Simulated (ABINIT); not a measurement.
# SiTe2 (Fm-3m): phonons by linear response

How does SiTe2 (Fm-3m) vibrate, and is this structure a minimum?

Main program and level: ABINIT 10.8.3; DFT LDA, scalar-relativistic, plane waves, HGH norm-conserving pseudopotentials.

The structure was built from a prototype and need not be the compound's stable phase.

## 1. Starting point

Symmetry: Fm-3m, No. 225, cubic system. The conventional cell has a = 6.208 Å, b = 6.208 Å, c = 6.208 Å, α = 90.00°, β = 90.00°, γ = 90.00°. Si has 8 Te at 2.69 Å nearest. Nearest to Te lie 4 Si at 2.69 Å and 6 Te at 3.10 Å. Farther neighbours and most contacts between anions are not listed.

As a file:

```cif
data_structure
_symmetry_space_group_name_H-M 'P 1'
_symmetry_Int_Tables_number 1
_cell_length_a 4.3900
_cell_length_b 4.3900
_cell_length_c 4.3900
_cell_angle_alpha 60.000
_cell_angle_beta 60.000
_cell_angle_gamma 60.000
_cell_volume 59.82
loop_
_atom_site_label
_atom_site_type_symbol
_atom_site_fract_x
_atom_site_fract_y
_atom_site_fract_z
_atom_site_occupancy
Si1 Si 0.00000 0.00000 0.00000 1
Te2 Te 0.25000 0.25000 0.25000 1
Te3 Te 0.75000 0.75000 0.75000 1
```

## 2. A probe with smearing

A first run with smearing and empty bands tells whether the crystal has a gap, which decides between fixed occupations and smearing later on.

File probe.abi:

```
# ground state
tolvrs 1.0d-08
prtden 1
prtwf 1

# basis, mesh and filling
ecut 20.0
ixc 7
ngkpt 6 6 6
nshiftk 1
shiftk 0.0 0.0 0.0
istwfk *1
occopt 7
tsmear 0.005
nband 14
nstep 100
diemac 9.0
prtebands 0
prtgsr 0
useylm 1

# cell and atoms
acell 3*1.0 Angstrom
rprim 
    0.0 3.10418 3.10418
    3.10418 0.0 3.10418
    3.10418 3.10418 0.0
ntypat 2
znucl 14 52
natom 3
typat 1 2 2
xred 
    0.0 0.0 0.0
    0.25 0.25 0.25
    0.75 0.75 0.75
pp_dirpath "./pseudo"
pseudos "Si.hgh, Te.hgh"
```

Command:

```console
> OMP_NUM_THREADS=1 mpirun -n 2 abinit probe.abi > probe.log
```

Numbers of over 12 decimals in the logs are rounded to 6 here.

probe.abo, the main output file:

```text
[banners, grids, parts of the stress and lines that vanish by symmetry left out]
- input  file    -> probe.abi
- output file    -> probe.abo
- root for input  files -> probei
[...]
Symmetries : space group Fm -3 m (#225); Bravais cF (face-center cubic)
[...]
mpw =        1759          nfft =       46656          nkpt =          16
[...]
== DATASET  1 ==================================================================
[...]
cutoff_energies: {ecut:  20.0, pawecutdg:  -1.0, }
[...]
Exchange-correlation functional for the present dataset will be:
  LDA: Perdew-Wang 92 LSD fit to Ceperley-Alder data - ixc=7
[...]
ETOT  1  -20.331055343131    -2.033E+01 2.531E-02 7.806E+01
 ETOT  2  -20.356086694720    -2.503E-02 3.051E-03 6.938E+00
 ETOT  3  -20.357771115700    -1.684E-03 1.033E-03 3.272E-01
 ETOT  4  -20.357826743550    -5.563E-05 1.246E-03 5.915E-03
 ETOT  5  -20.357827377841    -6.343E-07 3.842E-04 1.783E-05
 ETOT  6  -20.357827380553    -2.712E-09 3.092E-04 1.359E-07
 ETOT  7  -20.357827380584    -3.079E-11 6.461E-05 2.265E-10
 At SCF step    7       vres2   =  2.26E-10 < tolvrs=  1.00E-08 =>converged.
[...]
sigma(1 1)= -9.89183573E-04  sigma(3 2)=  0.00000000E+00
  sigma(2 2)= -9.89183573E-04  sigma(3 1)=  0.00000000E+00
  sigma(3 3)= -9.89183573E-04  sigma(2 1)=  0.00000000E+00
[...]
convergence: {deltae: -3.079E-11, res2:  2.265E-10, residm:  6.461E-05, diffor: null, }
etotal    :  -2.03578274E+01
[...]
sigma(1 1)= -9.89183573E-04  sigma(3 2)=  0.00000000E+00
  sigma(2 2)= -9.89183573E-04  sigma(3 1)=  0.00000000E+00
  sigma(3 3)= -9.89183573E-04  sigma(2 1)=  0.00000000E+00
[...]
- sigma(1 1)= -2.91027855E+01  sigma(3 2)=  0.00000000E+00
- sigma(2 2)= -2.91027855E+01  sigma(3 1)=  0.00000000E+00
- sigma(3 3)= -2.91027855E+01  sigma(2 1)=  0.00000000E+00
[...]
fcart     -0.0000000000E+00 -0.0000000000E+00 -0.0000000000E+00
           strten     -9.8918357302E-04 -9.8918357302E-04 -9.8918357302E-04
================================================================================

[key lines of the parts left out:]
pressure_GPa:   2.9103E+01
```

Elapsed: 6.5 s, on 2 MPI ranks of Intel Xeon at 2.70GHz, shared host.

This step gave:

- volume per atom: 19.94 Å³
- pressure: 29.10 GPa
- gap on the k-mesh: 0 eV

No gap opens on this mesh, so smearing is kept; the printed pressure holds the stress of the finite basis too.

## 3. Rough relaxation

The typed start is rough, so a first relaxation with smearing and loose thresholds takes it towards rest cheaply.

File prerelax.abi:

```
# relaxation
ionmov 2
optcell 2
dilatmx 1.15
chkdilatmx 0
ntime 40
tolmxf 3.0d-04
tolvrs 1.0d-10
prtwf 0
prtden 0
chksymtnons 0

# basis, mesh and filling
ecut 21.0
ecutsm 3.0
ixc 7
ngkpt 4 4 4
nshiftk 1
shiftk 0.0 0.0 0.0
istwfk *1
occopt 7
tsmear 0.005
nband 14
nstep 100
diemac 1000000.0
prtebands 0
prtgsr 0
useylm 1

# cell and atoms
acell 3*1.0 Angstrom
rprim 
    0.0 3.10418 3.10418
    3.10418 0.0 3.10418
    3.10418 3.10418 0.0
ntypat 2
znucl 14 52
natom 3
typat 1 2 2
xred 
    0.0 0.0 0.0
    0.25 0.25 0.25
    0.75 0.75 0.75
pp_dirpath "./pseudo"
pseudos "Si.hgh, Te.hgh"
```

Command:

```console
> OMP_NUM_THREADS=1 mpirun -n 2 abinit prerelax.abi > prerelax.log
```

prerelax.abo, the main output file:

```text
[banners, grids, parts of the stress and lines that vanish by symmetry left out]
- input  file    -> prerelax.abi
- output file    -> prerelax.abo
- root for input  files -> prerelaxi
[...]
Symmetries : space group Fm -3 m (#225); Bravais cF (face-center cubic)
[...]
mpw =        2840          nfft =       64000          nkpt =           8
[...]
== DATASET  1 ==================================================================
[...]
cutoff_energies: {ecut:  21.0, pawecutdg:  -1.0, }
[...]
Exchange-correlation functional for the present dataset will be:
  LDA: Perdew-Wang 92 LSD fit to Ceperley-Alder data - ixc=7
[...]
ETOT  1  -20.327774407487    -2.033E+01 2.581E-02 1.258E+02
 ETOT  2  -20.358693326579    -3.092E-02 1.720E-02 7.007E+00
 ETOT  3  -20.359954567165    -1.261E-03 1.016E-03 4.322E-01
 ETOT  4  -20.360000146340    -4.558E-05 1.528E-04 1.450E-02
[...]
ETOT  7  -20.408111448549    -4.370E-13 1.638E-10 4.276E-12
 At SCF step    7       vres2   =  4.28E-12 < tolvrs=  1.00E-10 =>converged.
[...]
sigma(1 1)= -1.77563813E-06  sigma(3 2)=  0.00000000E+00
  sigma(2 2)= -1.77563813E-06  sigma(3 1)=  0.00000000E+00
  sigma(3 3)= -1.77563813E-06  sigma(2 1)=  0.00000000E+00
[...]
convergence: {deltae: -4.370E-13, res2:  4.276E-12, residm:  1.638E-10, diffor: null, }
etotal    :  -2.04081114E+01
[...]
At Broyd/MD step   5, gradients are converged :
[...]
sigma(1 1)= -1.77563813E-06  sigma(3 2)=  0.00000000E+00
  sigma(2 2)= -1.77563813E-06  sigma(3 1)=  0.00000000E+00
  sigma(3 3)= -1.77563813E-06  sigma(2 1)=  0.00000000E+00
[...]
- sigma(1 1)= -5.22410773E-02  sigma(3 2)=  0.00000000E+00
- sigma(2 2)= -5.22410773E-02  sigma(3 1)=  0.00000000E+00
- sigma(3 3)= -5.22410773E-02  sigma(2 1)=  0.00000000E+00
[...]
fcart     -0.0000000000E+00 -0.0000000000E+00 -0.0000000000E+00
           strten     -1.7756381252E-06 -1.7756381252E-06 -1.7756381252E-06
================================================================================

[key lines of the parts left out:]
pressure_GPa:   5.2241E-02
Total energy (etotal) [Ha]= -2.04081114485491E+01
```

It took 23 s on 2 MPI ranks; 45 s of CPU time.

Relaxation path:

| step | energy less that of the first step (eV) | largest force (eV/Å) | volume (Å³) |
| --- | --- | --- | --- |
| 1 | 0.0000 | 0.0000 | 59.82 |
| 2 | -0.7181 | 0.0000 | 65.11 |
| 3 | -1.2643 | 0.0000 | 74.72 |
| 4 | -1.3068 | 0.0000 | 78.05 |
| 5 | -1.3091 | 0.0000 | 79.00 |

| conventional cell, symmetrised | before | after | change |
| --- | --- | --- | --- |
| a (Å) | 6.208 | 6.811 | +9.7 % |
| b (Å) | 6.208 | 6.811 | +9.7 % |
| c (Å) | 6.208 | 6.811 | +9.7 % |
| volume (Å³/atom) | 19.94 | 26.33 | +32.1 % |

The relaxed structure:

```
Si Te
1.0
     0.00000    3.40564    3.40564
     3.40564    0.00000    3.40564
     3.40564    3.40564    0.00000
Si Te
1 2
Direct
  0.00000 0.00000 0.00000
  0.25000 0.25000 0.25000
  0.75000 0.75000 0.75000
```

Read from the output:

```yaml
volume_per_atom: 26.33 Å³
pressure: 0.05224 GPa
```

The volume changes by +32.1 % in this run and stands +32.1 % from the first cell.

## 4. Rough relaxation

The cell changed much, so the rough relaxation is repeated on a basis made for the new cell.

Changes to prerelax.abi since step 3:

```diff
@@ -32,5 +32,5 @@
 rprim 
-    0.0 3.10418 3.10418
-    3.10418 0.0 3.10418
-    3.10418 3.10418 0.0
+    0.0 3.405639673 3.405639673
+    3.405639673 0.0 3.405639673
+    3.405639673 3.405639673 0.0
 ntypat 2
```

prerelax.abo, the main output file:

```text
[banners, grids, parts of the stress and lines that vanish by symmetry left out]
- input  file    -> prerelax.abi
- output file    -> prerelax.abo
- root for input  files -> prerelaxi
[...]
Symmetries : space group Fm -3 m (#225); Bravais cF (face-center cubic)
[...]
mpw =        3750          nfft =       91125          nkpt =           8
[...]
== DATASET  1 ==================================================================
[...]
cutoff_energies: {ecut:  21.0, pawecutdg:  -1.0, }
[...]
Exchange-correlation functional for the present dataset will be:
  LDA: Perdew-Wang 92 LSD fit to Ceperley-Alder data - ixc=7
[...]
ETOT  1  -20.390191419257    -2.039E+01 1.363E-02 6.641E+01
 ETOT  2  -20.407577240811    -1.739E-02 1.488E-03 4.051E+00
 ETOT  3  -20.408061492459    -4.843E-04 3.439E-04 5.988E-01
 ETOT  4  -20.408108316606    -4.682E-05 6.499E-05 5.395E-02
 ETOT  5  -20.408111426841    -3.110E-06 1.754E-05 1.339E-04
 ETOT  6  -20.408111439841    -1.300E-08 5.574E-06 1.332E-06
 ETOT  7  -20.408111439995    -1.539E-10 1.738E-06 6.637E-09
 ETOT  8  -20.408111439996    -4.370E-13 5.282E-07 1.039E-10
 ETOT  9  -20.408111439996    -2.665E-13 1.687E-07 3.325E-13
 At SCF step    9       vres2   =  3.32E-13 < tolvrs=  1.00E-10 =>converged.
[...]
sigma(1 1)= -1.77553714E-06  sigma(3 2)=  0.00000000E+00
  sigma(2 2)= -1.77553714E-06  sigma(3 1)=  0.00000000E+00
  sigma(3 3)= -1.77553714E-06  sigma(2 1)=  0.00000000E+00
[...]
convergence: {deltae: -2.665E-13, res2:  3.325E-13, residm:  1.687E-07, diffor: null, }
etotal    :  -2.04081114E+01
[...]
At Broyd/MD step   1, gradients are converged :
[...]
sigma(1 1)= -1.77553714E-06  sigma(3 2)=  0.00000000E+00
  sigma(2 2)= -1.77553714E-06  sigma(3 1)=  0.00000000E+00
  sigma(3 3)= -1.77553714E-06  sigma(2 1)=  0.00000000E+00
[...]
- sigma(1 1)= -5.22381063E-02  sigma(3 2)=  0.00000000E+00
- sigma(2 2)= -5.22381063E-02  sigma(3 1)=  0.00000000E+00
- sigma(3 3)= -5.22381063E-02  sigma(2 1)=  0.00000000E+00
[...]
fcart     -0.0000000000E+00 -0.0000000000E+00 -0.0000000000E+00
           strten     -1.7755371430E-06 -1.7755371430E-06 -1.7755371430E-06
================================================================================

[key lines of the parts left out:]
pressure_GPa:   5.2238E-02
Total energy (etotal) [Ha]= -2.04081114399958E+01
```

Wall time 14 s (2 MPI ranks); 27 s of CPU time.

Little changed from the start: no atom moved by 0.005 Å and no cell edge by 0.1 %.

The volume changes by +0.0 % in this run and stands +32.1 % from the first cell.

## 5. Relaxing the cell and atoms

The harmonic expansion needs vanishing forces, and a free crystal bears no stress, so cell and atoms are brought to rest. Stress is more sensitive to the basis than forces are: the last 3 Ha under the cutoff are smoothed with ecutsm, and the cutoff is raised above that of the later runs.

File relax.abi:

```
# relaxation
ionmov 2
optcell 2
dilatmx 1.08
ntime 40
tolmxf 1.0d-05
tolvrs 1.0d-14
prtwf 0
prtden 0
chksymtnons 0

# basis, mesh and filling
ecut 26.0
ecutsm 3.0
ixc 7
ngkpt 6 6 6
nshiftk 1
shiftk 0.0 0.0 0.0
istwfk *1
occopt 6
tsmear 0.01
nband 14
nstep 100
diemac 1000000.0
prtebands 0
prtgsr 0
useylm 1

# cell and atoms
acell 3*1.0 Angstrom
rprim 
    0.0 3.405639675 3.405639675
    3.405639675 0.0 3.405639675
    3.405639675 3.405639675 0.0
ntypat 2
znucl 14 52
natom 3
typat 1 2 2
xred 
    0.0 0.0 0.0
    0.25 0.25 0.25
    0.75 0.75 0.75
pp_dirpath "./pseudo"
pseudos "Si.hgh, Te.hgh"
```

Command:

```console
> OMP_NUM_THREADS=1 mpirun -n 2 abinit relax.abi > relax.log
```

relax.abo, the main output file:

```text
[banners, grids, parts of the stress and lines that vanish by symmetry left out]
- input  file    -> relax.abi
- output file    -> relax.abo
- root for input  files -> relaxi
[...]
Symmetries : space group Fm -3 m (#225); Bravais cF (face-center cubic)
[...]
mpw =        4279          nfft =      110592          nkpt =          16
[...]
== DATASET  1 ==================================================================
[...]
cutoff_energies: {ecut:  26.0, pawecutdg:  -1.0, }
[...]
Exchange-correlation functional for the present dataset will be:
  LDA: Perdew-Wang 92 LSD fit to Ceperley-Alder data - ixc=7
[...]
ETOT  1  -20.387546794616    -2.039E+01 2.534E-02 7.489E+01
 ETOT  2  -20.407736890482    -2.019E-02 4.731E-03 5.052E+00
 ETOT  3  -20.408233381517    -4.965E-04 6.058E-04 8.110E-01
 ETOT  4  -20.408289901435    -5.652E-05 1.753E-04 6.737E-02
 ETOT  5  -20.408293019132    -3.118E-06 1.325E-04 1.936E-04
[...]
At SCF step   10       vres2   =  8.23E-16 < tolvrs=  1.00E-14 =>converged.
[...]
sigma(1 1)= -1.98897825E-06  sigma(3 2)=  0.00000000E+00
  sigma(2 2)= -1.98897825E-06  sigma(3 1)=  0.00000000E+00
  sigma(3 3)= -1.98897825E-06  sigma(2 1)=  0.00000000E+00
[...]
convergence: {deltae: -1.563E-13, res2:  8.229E-16, residm:  2.182E-06, diffor: null, }
etotal    :  -2.04082930E+01
[...]
ETOT  1  -20.408293194224    -2.041E+01 5.829E-07 1.293E-04
[...]
At SCF step    7       vres2   =  1.36E-15 < tolvrs=  1.00E-14 =>converged.
[...]
sigma(1 1)= -1.64970953E-06  sigma(3 2)=  0.00000000E+00
  sigma(2 2)= -1.64970953E-06  sigma(3 1)=  0.00000000E+00
  sigma(3 3)= -1.64970953E-06  sigma(2 1)=  0.00000000E+00
[...]
convergence: {deltae:  2.025E-13, res2:  1.363E-15, residm:  6.760E-08, diffor: null, }
etotal    :  -2.04082932E+01
[...]
ETOT  1  -20.408293359419    -2.041E+01 1.344E-08 3.063E-03
[...]
ETOT  7  -20.408293587464    -1.066E-14 6.303E-12 3.639E-14
 ETOT  8  -20.408293587464    -3.908E-14 8.024E-13 2.085E-16
 At SCF step    8       vres2   =  2.09E-16 < tolvrs=  1.00E-14 =>converged.
[...]
sigma(1 1)= -2.63810841E-09  sigma(3 2)=  0.00000000E+00
  sigma(2 2)= -2.63810841E-09  sigma(3 1)=  0.00000000E+00
  sigma(3 3)= -2.63810840E-09  sigma(2 1)=  0.00000000E+00
[...]
convergence: {deltae: -3.908E-14, res2:  2.085E-16, residm:  8.024E-13, diffor: null, }
etotal    :  -2.04082936E+01
[...]
At Broyd/MD step   3, gradients are converged :
[...]
sigma(1 1)= -2.63810841E-09  sigma(3 2)=  0.00000000E+00
  sigma(2 2)= -2.63810841E-09  sigma(3 1)=  0.00000000E+00
  sigma(3 3)= -2.63810840E-09  sigma(2 1)=  0.00000000E+00
[...]
- sigma(1 1)= -7.76158290E-05  sigma(3 2)=  0.00000000E+00
- sigma(2 2)= -7.76158290E-05  sigma(3 1)=  0.00000000E+00
- sigma(3 3)= -7.76158289E-05  sigma(2 1)=  0.00000000E+00
[...]
fcart     -0.0000000000E+00 -0.0000000000E+00 -0.0000000000E+00
           strten     -2.6381084053E-09 -2.6381084053E-09 -2.6381084027E-09
================================================================================

[key lines of the parts left out:]
pressure_GPa:   7.7616E-05
Total energy (etotal) [Ha]= -2.04082935874641E+01
```

Wall time 50 s (2 MPI ranks); 1.7 min of CPU time.

Little changed from the start: no atom moved by 0.005 Å and no cell edge by 0.1 %.

This step gave:

| Property | Result |
| --- | --- |
| volume per atom | 26.36 Å³ |
| pressure | 7.76e-5 GPa |

The volume changes by +0.1 % in this run and stands +32.2 % from the first cell.

## 6. Self-consistent run for the response

First-order wavefunctions inherit every error of the ground state, hence the very tight tolvrs. Smearing stays on, as the first look found no gap above 0.3 eV.

File gs.abi:

```
# ground state
tolvrs 1.0d-16
prtden 1
prtwf 1

# basis, mesh and filling
ecut 20.0
ixc 7
ngkpt 6 6 6
nshiftk 1
shiftk 0.0 0.0 0.0
istwfk *1
occopt 6
tsmear 0.01
nband 14
nstep 100
diemac 1000000.0
prtebands 0
prtgsr 0
useylm 1

# cell and atoms
acell 3*1.0 Angstrom
rprim 
    0.0 3.406832057 3.406832057
    3.406832057 0.0 3.406832057
    3.406832057 3.406832057 0.0
ntypat 2
znucl 14 52
natom 3
typat 1 2 2
xred 
    0.0 0.0 0.0
    0.25 0.25 0.25
    0.75 0.75 0.75
pp_dirpath "./pseudo"
pseudos "Si.hgh, Te.hgh"
```

Command:

```console
> OMP_NUM_THREADS=1 mpirun -n 2 abinit gs.abi > gs.log
```

gs.abo, the main output file:

```text
[banners, grids, parts of the stress and lines that vanish by symmetry left out]
- input  file    -> gs.abi
- output file    -> gs.abo
- root for input  files -> gsi
[...]
Symmetries : space group Fm -3 m (#225); Bravais cF (face-center cubic)
[...]
mpw =        2301          nfft =       64000          nkpt =          16
[...]
== DATASET  1 ==================================================================
[...]
cutoff_energies: {ecut:  20.0, pawecutdg:  -1.0, }
[...]
Exchange-correlation functional for the present dataset will be:
  LDA: Perdew-Wang 92 LSD fit to Ceperley-Alder data - ixc=7
[...]
ETOT  1  -20.390071025760    -2.039E+01 2.523E-02 4.288E+01
 ETOT  2  -20.407255308139    -1.718E-02 3.197E-03 2.681E+00
 ETOT  3  -20.407696266411    -4.410E-04 3.280E-04 4.598E-01
 ETOT  4  -20.407750724419    -5.446E-05 7.934E-05 3.963E-02
 ETOT  5  -20.407753906638    -3.182E-06 6.185E-05 9.988E-05
[...]
ETOT 10  -20.407753917795     1.634E-13 5.643E-07 3.970E-16
 ETOT 11  -20.407753917795     1.137E-13 4.720E-07 4.445E-18
 At SCF step   11       vres2   =  4.44E-18 < tolvrs=  1.00E-16 =>converged.
[...]
sigma(1 1)=  5.34442630E-06  sigma(3 2)=  0.00000000E+00
  sigma(2 2)=  5.34442630E-06  sigma(3 1)=  0.00000000E+00
  sigma(3 3)=  5.34442630E-06  sigma(2 1)=  0.00000000E+00
[...]
convergence: {deltae:  1.137E-13, res2:  4.445E-18, residm:  4.720E-07, diffor: null, }
etotal    :  -2.04077539E+01
[...]
sigma(1 1)=  5.34442630E-06  sigma(3 2)=  0.00000000E+00
  sigma(2 2)=  5.34442630E-06  sigma(3 1)=  0.00000000E+00
  sigma(3 3)=  5.34442630E-06  sigma(2 1)=  0.00000000E+00
[...]
- sigma(1 1)=  1.57238450E-01  sigma(3 2)=  0.00000000E+00
- sigma(2 2)=  1.57238450E-01  sigma(3 1)=  0.00000000E+00
- sigma(3 3)=  1.57238450E-01  sigma(2 1)=  0.00000000E+00
[...]
fcart     -0.0000000000E+00 -0.0000000000E+00 -0.0000000000E+00
           strten      5.3444262982E-06  5.3444262982E-06  5.3444262982E-06
================================================================================

[key lines of the parts left out:]
pressure_GPa:  -1.5724E-01
```

It took 11 s on 2 MPI ranks.

Numbers from this step:

- pressure: -0.1572 GPa

The cell stands at -0.16 GPa: the relaxation ran with a smoothed and higher cutoff, and the difference is a stress of the finite basis.

[end of part 1 of 3]

[Host names and launcher messages were left out of these logs when they were recorded.]

[Logs are printed without paths, hosts, clocks, repeated set-up lines and the standing remarks that a program may print on its own settings, such as how far it seeks lower states.]

[Hosts, paths, dates, database ids (printed as entryN), source tags and the programs' standing remarks are cut or masked in the printed files.]
